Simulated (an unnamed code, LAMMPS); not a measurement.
# Rapidly quenched Cu31Zr69 (at. %) (61 atoms): cheaper and dearer calculations compared, part 3 of 3

One fixed geometry of rapidly quenched Cu31Zr69 (at. %) (61 atoms) is solved on a ladder of settings. A setting counts as converged where the r.m.s. difference of forces stays under 1 % of the r.m.s. force.

unnamed code; Kohn-Sham DFT, PBE, PAW (set soft_2), plane waves.

The cell: 19 Cu and 42 Zr. The quench rate of 3 K/ps is orders of magnitude faster than experiment. The starting topology of bonds comes from the classical model.

So far. Step 8 (Dispersion D3(BJ)+ATM): Forces differ from the reference by 5 meV/Å r.m.s., 2.2 % of their size; the pressure by -3.5 GPa. Step 9 (Γ point alone): Forces differ from the reference by 117 meV/Å r.m.s., 52 % of their size, far over a tolerance of 1 %; the energy by -0.34 meV/atom and the pressure by -0.072 GPa. The setting is coarser than the default on purpose.

## 11. What the reference run shows

With the settings judged, the reference run is read for its physics.

Neighbours are counted within 3.73 Å (Zr-Zr), 3.73 Å (Zr-Cu), 3.46 Å (Cu-Cu), cutoffs set anew for this text.

Length of the force by element and coordination:

```csv
element,coordination,atoms,mean length of the force (eV/Å),spread,least,most
Cu,all,19,0.22,0.0735,0.116,0.384
Cu,9,2,0.243,0.0168,0.227,0.260
Cu,10,11,0.232,0.0831,0.119,0.384
Cu,11,3,0.146,0.021,0.116,0.163
Cu,12,2,0.208,0.0022,0.206,0.211
Cu,13,1,0.293,0,0.293,0.293
Zr,all,42,0.410,0.177,0.0849,0.823
Zr,11,2,0.427,0.0902,0.337,0.517
Zr,12,12,0.455,0.174,0.115,0.803
Zr,13,17,0.445,0.176,0.242,0.823
Zr,14,10,0.310,0.156,0.0849,0.597
Zr,15,1,0.248,0,0.248,0.248
```

States in the cell by windows of 0.5 eV, zero at the Fermi level; the larger projections on atomic orbitals stand beside the total:

```csv
from (eV),to (eV),total,Zr d,Cu d,Zr s,Cu s
-10,-7,0.0,0.0,0.0,0.0,0.0
-7,-6.5,0.1,0.0,0.0,0.0,0.0
-6.5,-6,1.2,0.0,0.0,0.7,0.5
-6,-5.5,3.0,0.1,0.0,1.6,1.2
-5.5,-5,3.9,0.3,0.1,1.8,1.5
-5,-4.5,6.8,1.0,0.4,2.7,2.5
-4.5,-4,11.7,2.6,2.6,2.9,3.4
-4,-3.5,47.9,7.7,33.8,3.5,2.6
-3.5,-3,98.4,10.2,82.7,3.5,1.4
-3,-2.5,57.8,6.4,46.5,3.3,1.2
-2.5,-2,19.3,7.9,6.1,4.0,0.9
-2,-1.5,21.2,13.3,3.1,3.5,0.5
-1.5,-1,28.2,21.0,2.7,2.7,0.5
-1,-0.5,36.5,29.1,2.6,2.3,0.6
-0.5,0,38.8,31.5,2.1,2.0,0.6
0,0.5,38.2,31.3,1.7,1.8,0.6
0.5,1,32.9,27.2,1.1,1.4,0.5
```

Between -26 and -10 eV lie 1 more states.

The stored curve holds about 376 of the 865 electrons; the rest, give or take the few that broadening carries across the Fermi level, lie in deeper levels below its range.

The levels nearest the highest filled one (over half full), pooled over k-points and spins:

```csv
level less the highest filled one (eV),occupation
-0.0181,1.21
-0.0138,1.16
-0.0085,1.11
-0.007,1.09
-2.0e-4,1.03
0,1.02
0.005,0.976
0.0055,0.971
0.0089,0.939
0.0124,0.905
0.0154,0.876
0.0202,0.831
```

ELF in the ac plane at fractional y = 0.183, with atoms of Cu and Zr within 0.2 Å of it. It is the smooth field of the valence electrons, not physical close to the nuclei.

Ten even steps from '0' (0.12) to '9' (0.81), each cell a mean:
```
101333211132159611202798302211
223332111132137411201575103432
233200355212111112421110023322
002104988821221223443222331001
411107823940232111122234420256
621204888810342000001123421589
312420355202442001111123420367
013442112345543223333234431011
223222356653223455544445543211
321000146631112453111134543223
220000025521001321354102421001
121000024431001104889721311431
133101234433222117814941212772
155433321111234104878721311221
455544311220024200355202321112
321224212651022100023321001234
100013311331110121147621221022
011102321111214898414413774001
000002222233217847822313773011
110010000024217968822421220123
122210144202312676214642001222
112310588512431110023321133112
721210376302321122210010022138
610221121012112112200465112127
```
Columns run along a (10.8 Å), rows up along c (10.8 Å). Atoms in or near the plane, at fractional coordinates: Cu at (0.99, 0.04), Cu at (0.92, 0.48), Cu at (0.48, 0.96), Zr at (0.65, 0.47), Zr at (0.54, 0.21), Zr at (0.25, 0.80).

Electrostatic potential energy in the ac plane at fractional y = 0.183, with atoms of Cu and Zr within 0.2 Å of it. With pseudopotentials it is smooth inside the atoms' cores, unlike the true potential.

Ten even steps from '_' (-43 eV) to '@' (16 eV), each cell a mean:
```
++##@@@@@@@@@@@@@@@@@@@@++______==%%@@@@##==::==**%%@@@@##++
@@@@@@@@@@@@@@%%%%@@@@@@**..__..++@@@@@@%%**==++##@@@@@@@@@@
@@@@@@@@@@%%##++++##%%@@%%**++**%%@@@@@@@@%%%%%%@@@@@@@@@@@@
%%@@@@@@%%**::____--##@@@@@@@@@@@@@@@@@@@@@@@@@@@@@@@@@@%%%%
**%%@@@@%%==______..**@@@@@@@@@@@@@@@@@@@@@@@@@@@@@@%%##++++
++##@@@@%%**::____--##@@@@@@@@@@@@@@@@@@@@@@@@@@@@@@%%**--::
**%%@@@@@@%%##++**##@@@@@@@@@@@@@@@@@@@@@@@@@@@@@@@@%%##++==
%%@@@@@@@@@@@@@@@@@@@@@@@@@@@@@@@@@@@@@@@@@@@@@@@@@@@@%%%%%%
@@@@@@@@@@@@@@@@@@@@@@@@@@@@@@@@@@@@@@@@@@@@@@@@@@@@@@@@@@@@
@@@@@@@@%%@@@@@@@@@@@@@@@@@@@@@@@@@@@@@@@@@@@@@@@@@@@@@@@@@@
@@@@@@%%%%%%@@@@@@@@@@@@@@@@@@@@@@%%##++**##@@@@@@@@%%####%%
%%@@@@%%%%%%@@@@@@@@@@@@@@@@@@@@%%**::____--##@@@@%%==....==
%%@@@@@@@@@@@@@@@@@@@@@@@@@@@@@@%%==______..**@@@@##::____::
@@@@@@@@@@@@@@@@@@%%%%@@@@@@@@@@%%**::____--##@@@@%%++::::++
@@@@@@@@@@@@@@%%++----**@@@@@@@@@@%%**++**##%%@@@@@@@@%%%%@@
@@@@@@@@@@@@@@##::____--%%@@@@@@@@@@%%%%@@@@@@@@@@@@@@@@@@@@
@@%%%%%%@@@@@@%%==..::++%%@@%%######%%@@@@@@@@%%####%%@@@@@@
%%%%##%%@@@@@@@@%%####%%@@%%**--..--**%%@@@@%%**====**%%@@@@
@@%%%%%%@@@@@@@@@@@@@@@@@@%%==______--##@@@@%%**++++**%%@@@@
@@@@@@@@@@@@@@%%%%@@@@@@@@%%==______--##@@@@@@%%####%%@@@@@@
@@@@@@@@@@%%##****##%%@@@@@@##++--==##%%@@@@@@@@@@@@@@@@@@@@
==##@@@@@@%%**==--**%%@@@@@@@@%%%%%%@@@@@@@@@@@@@@@@@@%%**--
__--%%@@@@%%**++==**%%@@@@@@%%%%@@@@@@@@@@%%%%%%@@@@@@##::__
__--%%@@@@@@%%####%%@@@@%%==--==##@@@@@@%%**++**##@@@@##::__
```
Columns run along a (10.8 Å; values clipped at the 3rd and 97th percentile), rows up along c (10.8 Å). Atoms in or near the plane, at fractional coordinates: Cu at (0.99, 0.04), Cu at (0.92, 0.48), Cu at (0.48, 0.96), Zr at (0.65, 0.47), Zr at (0.54, 0.21), Zr at (0.25, 0.80).

Within 0.4 eV of the Fermi level the largest share is Zr d (87 % of the projected weight).

## 12. Distances and neighbours

These statistics describe the geometry on which the runs were made.

Density 6.70 g/cm³, 20.47 Å³ an atom.

g(r), total and by pair (bins of 0.1 Å):

```csv
r (Å),total,Zr-Zr,Zr-Cu,Cu-Cu
2.35,0.00,0.00,0.00,0.00
2.45,0.27,0.00,0.00,2.77
2.55,0.24,0.00,0.38,0.83
2.65,0.91,0.00,1.76,1.60
2.75,1.55,0.00,3.62,0.00
2.85,3.35,0.41,7.05,1.33
2.95,2.58,1.15,4.60,0.62
3.05,3.43,4.09,3.48,0.00
3.15,2.15,3.06,1.51,0.56
3.25,2.42,3.62,1.41,1.04
3.35,1.85,3.51,0.44,0.00
3.45,1.08,2.08,0.10,0.46
3.55,0.68,1.17,0.30,0.00
3.65,0.32,0.51,0.09,0.41
3.75,0.27,0.24,0.26,0.39
3.85,0.43,0.30,0.50,0.74
3.95,0.44,0.36,0.40,1.05
4.05,0.16,0.00,0.23,0.66
4.15,0.43,0.65,0.14,0.63
4.25,0.53,0.43,0.48,1.23
4.35,0.76,0.53,0.59,2.61
4.45,0.70,0.85,0.38,1.39
4.55,0.65,0.76,0.24,1.86
4.65,0.74,0.42,0.81,2.03
4.75,0.85,0.55,0.83,2.43
4.85,1.00,0.86,1.06,1.40
4.95,0.98,0.88,0.97,1.58
5.05,1.36,0.93,1.90,1.08
5.15,1.31,1.53,1.12,1.04
5.25,1.26,1.31,1.26,0.99
5.35,1.23,1.65,0.96,0.39
```

Bonds by pair of elements; cutoffs follow the first minimum of g(r), held within bounds set by covalent radii, and pairs that aren't listed don't count as bonded (cutoffs were set anew for this text, so counts can differ from the run's own analysis):

```csv
pair A-B,cutoff (Å),bonds,mean length (Å),spread (Å),shortest (Å),B about A,A about B
Zr-Zr,3.73,185,3.27,0.184,2.88,8.81,8.81
Zr-Cu,3.73,172,2.96,0.207,2.59,4.09,9.05
Cu-Cu,3.46,13,2.84,0.331,2.42,1.37,1.37
```

How many atoms have how many bonded neighbours:

```csv
element,mean,9,10,11,12,13,14,15
Cu,10.4,2,11,3,2,1,0,0
Zr,12.9,0,0,2,12,17,10,1
```

By these cutoffs 58 % of Cu atoms have 10 and 40 % of Zr atoms have 13 bonded neighbours.

A closer look about Zr51, which has 14 bonded neighbours where the commonest count for Zr is 13: 15 atoms, nearest first, numbered in the order of the input, with positions taken from that point.

```csv
atom,x,y,z,distance (Å),bonds,Fx,Fy,Fz (eV/Å)
Zr51,0.00,0.00,0.00,0.00,14,-0.03,-0.08,-0.26
Cu1,-0.65,-0.63,2.77,2.91,10,0.01,0.15,0.13
Cu11,2.06,-2.11,-0.20,2.96,10,-0.29,0.07,0.11
Zr29,-0.84,-2.31,-1.72,3.00,12,-0.20,0.21,0.53
Zr41,-1.42,2.65,-0.10,3.01,13,-0.09,-0.05,-0.31
Zr21,3.02,0.61,0.04,3.08,14,0.07,0.23,-0.09
Zr53,0.65,2.02,2.27,3.11,14,-0.02,-0.23,-0.39
Zr44,-2.79,-1.12,0.87,3.13,12,0.49,-0.43,-0.23
Zr42,1.73,-0.97,-2.70,3.35,11,0.27,-0.01,0.20
Zr27,-0.35,1.26,-3.10,3.36,12,0.27,-0.13,0.75
Cu19,-2.22,1.34,2.15,3.37,11,0.10,-0.08,0.09
Zr22,-0.13,-3.13,1.45,3.45,13,-0.56,-0.27,-0.28
Zr33,2.21,-1.06,2.45,3.47,14,0.20,-0.01,-0.27
Zr25,-2.83,0.00,-2.01,3.47,12,-0.14,0.07,0.27
Zr48,1.55,3.09,-1.06,3.61,13,-0.10,-0.21,-0.19
```

The column of bonds counts only the pairs Zr-Zr within 3.73 Å, Zr-Cu within 3.73 Å, Cu-Cu within 3.46 Å; other neighbours, such as metal atoms beside each other in a compound, aren't counted, and periodic images can show an atom twice.

## 13. What came out

* free energy per atom: -4944.2342 eV/atom
* pressure: -3.37 GPa
* r.m.s. force component: 0.2268 eV/Å
* wall time of the 7 DFT runs: 52 min

What this shows: No finished run tests a higher cutoff or a denser k-mesh on its own, so convergence there is open, and in a cell without a clear gap sampling can be the largest error. Of the numerical variants, support functions low (0.38 %) stays within 1 % of the reference; cutoff 250 eV (30 %) and Γ point alone (52 %) lie over 1 %. Among the changes of functional, dispersion, potentials or spin set against this reference, functional r2SCAN (500 eV) moves the forces most, by 55 meV/Å r.m.s. (24 %). Differences between support functions and plane waves include what basis error the plane-wave run still has.

93 levels are partly filled, by over 2 % (on the run's k-points), as in a metal. By these cutoffs 58 % of Cu atoms have 10 and 40 % of Zr atoms have 13 bonded neighbours.

What to keep in mind: The geometry was minimised with a classical potential after classical dynamics and isn't relaxed at this level: its force components are 0.23 eV/Å r.m.s. The pressure of -3.4 GPa belongs to a cell and atoms that aren't relaxed at this level.

Wall times in the study that this comes from, which may hold more runs than are used here (Zr42Cu19, 61 atoms), on shared hosts:

| program | run | level | k-mesh | cutoff | hardware | wall time |
| --- | --- | --- | --- | --- | --- | --- |
| unnamed code | SCF and DOS | PBE | 2×2×2 | 420 eV | 8 threads of Arm Neoverse N1 | 10 min |
| unnamed code | SCF and DOS | r2SCAN | 2×2×2 | 500 eV | 8 threads of Arm Neoverse N1 | 14 min |
| unnamed code | SCF and DOS (altered settings) | PBE | 2×2×2 | 250 eV | 8 threads of Arm Neoverse N1 | 3.3 min |
| unnamed code | SCF | PBE, low-accuracy support functions | 2×2×2 | 420 eV | 8 threads of Arm Neoverse N1 | 9.8 min |
| unnamed code | SCF and DOS | revPBE | 2×2×2 | 420 eV | 8 threads of Arm Neoverse N1 | 6.3 min |
| unnamed code | SCF and DOS | PBE+D3(BJ) | 2×2×2 | 420 eV | 8 threads of Arm Neoverse N1 | 7.6 min |
| unnamed code | SCF and DOS (altered settings) | PBE | 1×1×1 | 420 eV | 8 threads of Arm Neoverse N1 | 27 s |

[Logs are printed without paths, hosts, clocks, repeated set-up lines and the standing remarks that a program may print on its own settings, such as how far it seeks lower states.]

[Hosts, paths, dates, database ids (printed as entryN), source tags and the programs' standing remarks are cut or masked in the printed files.]
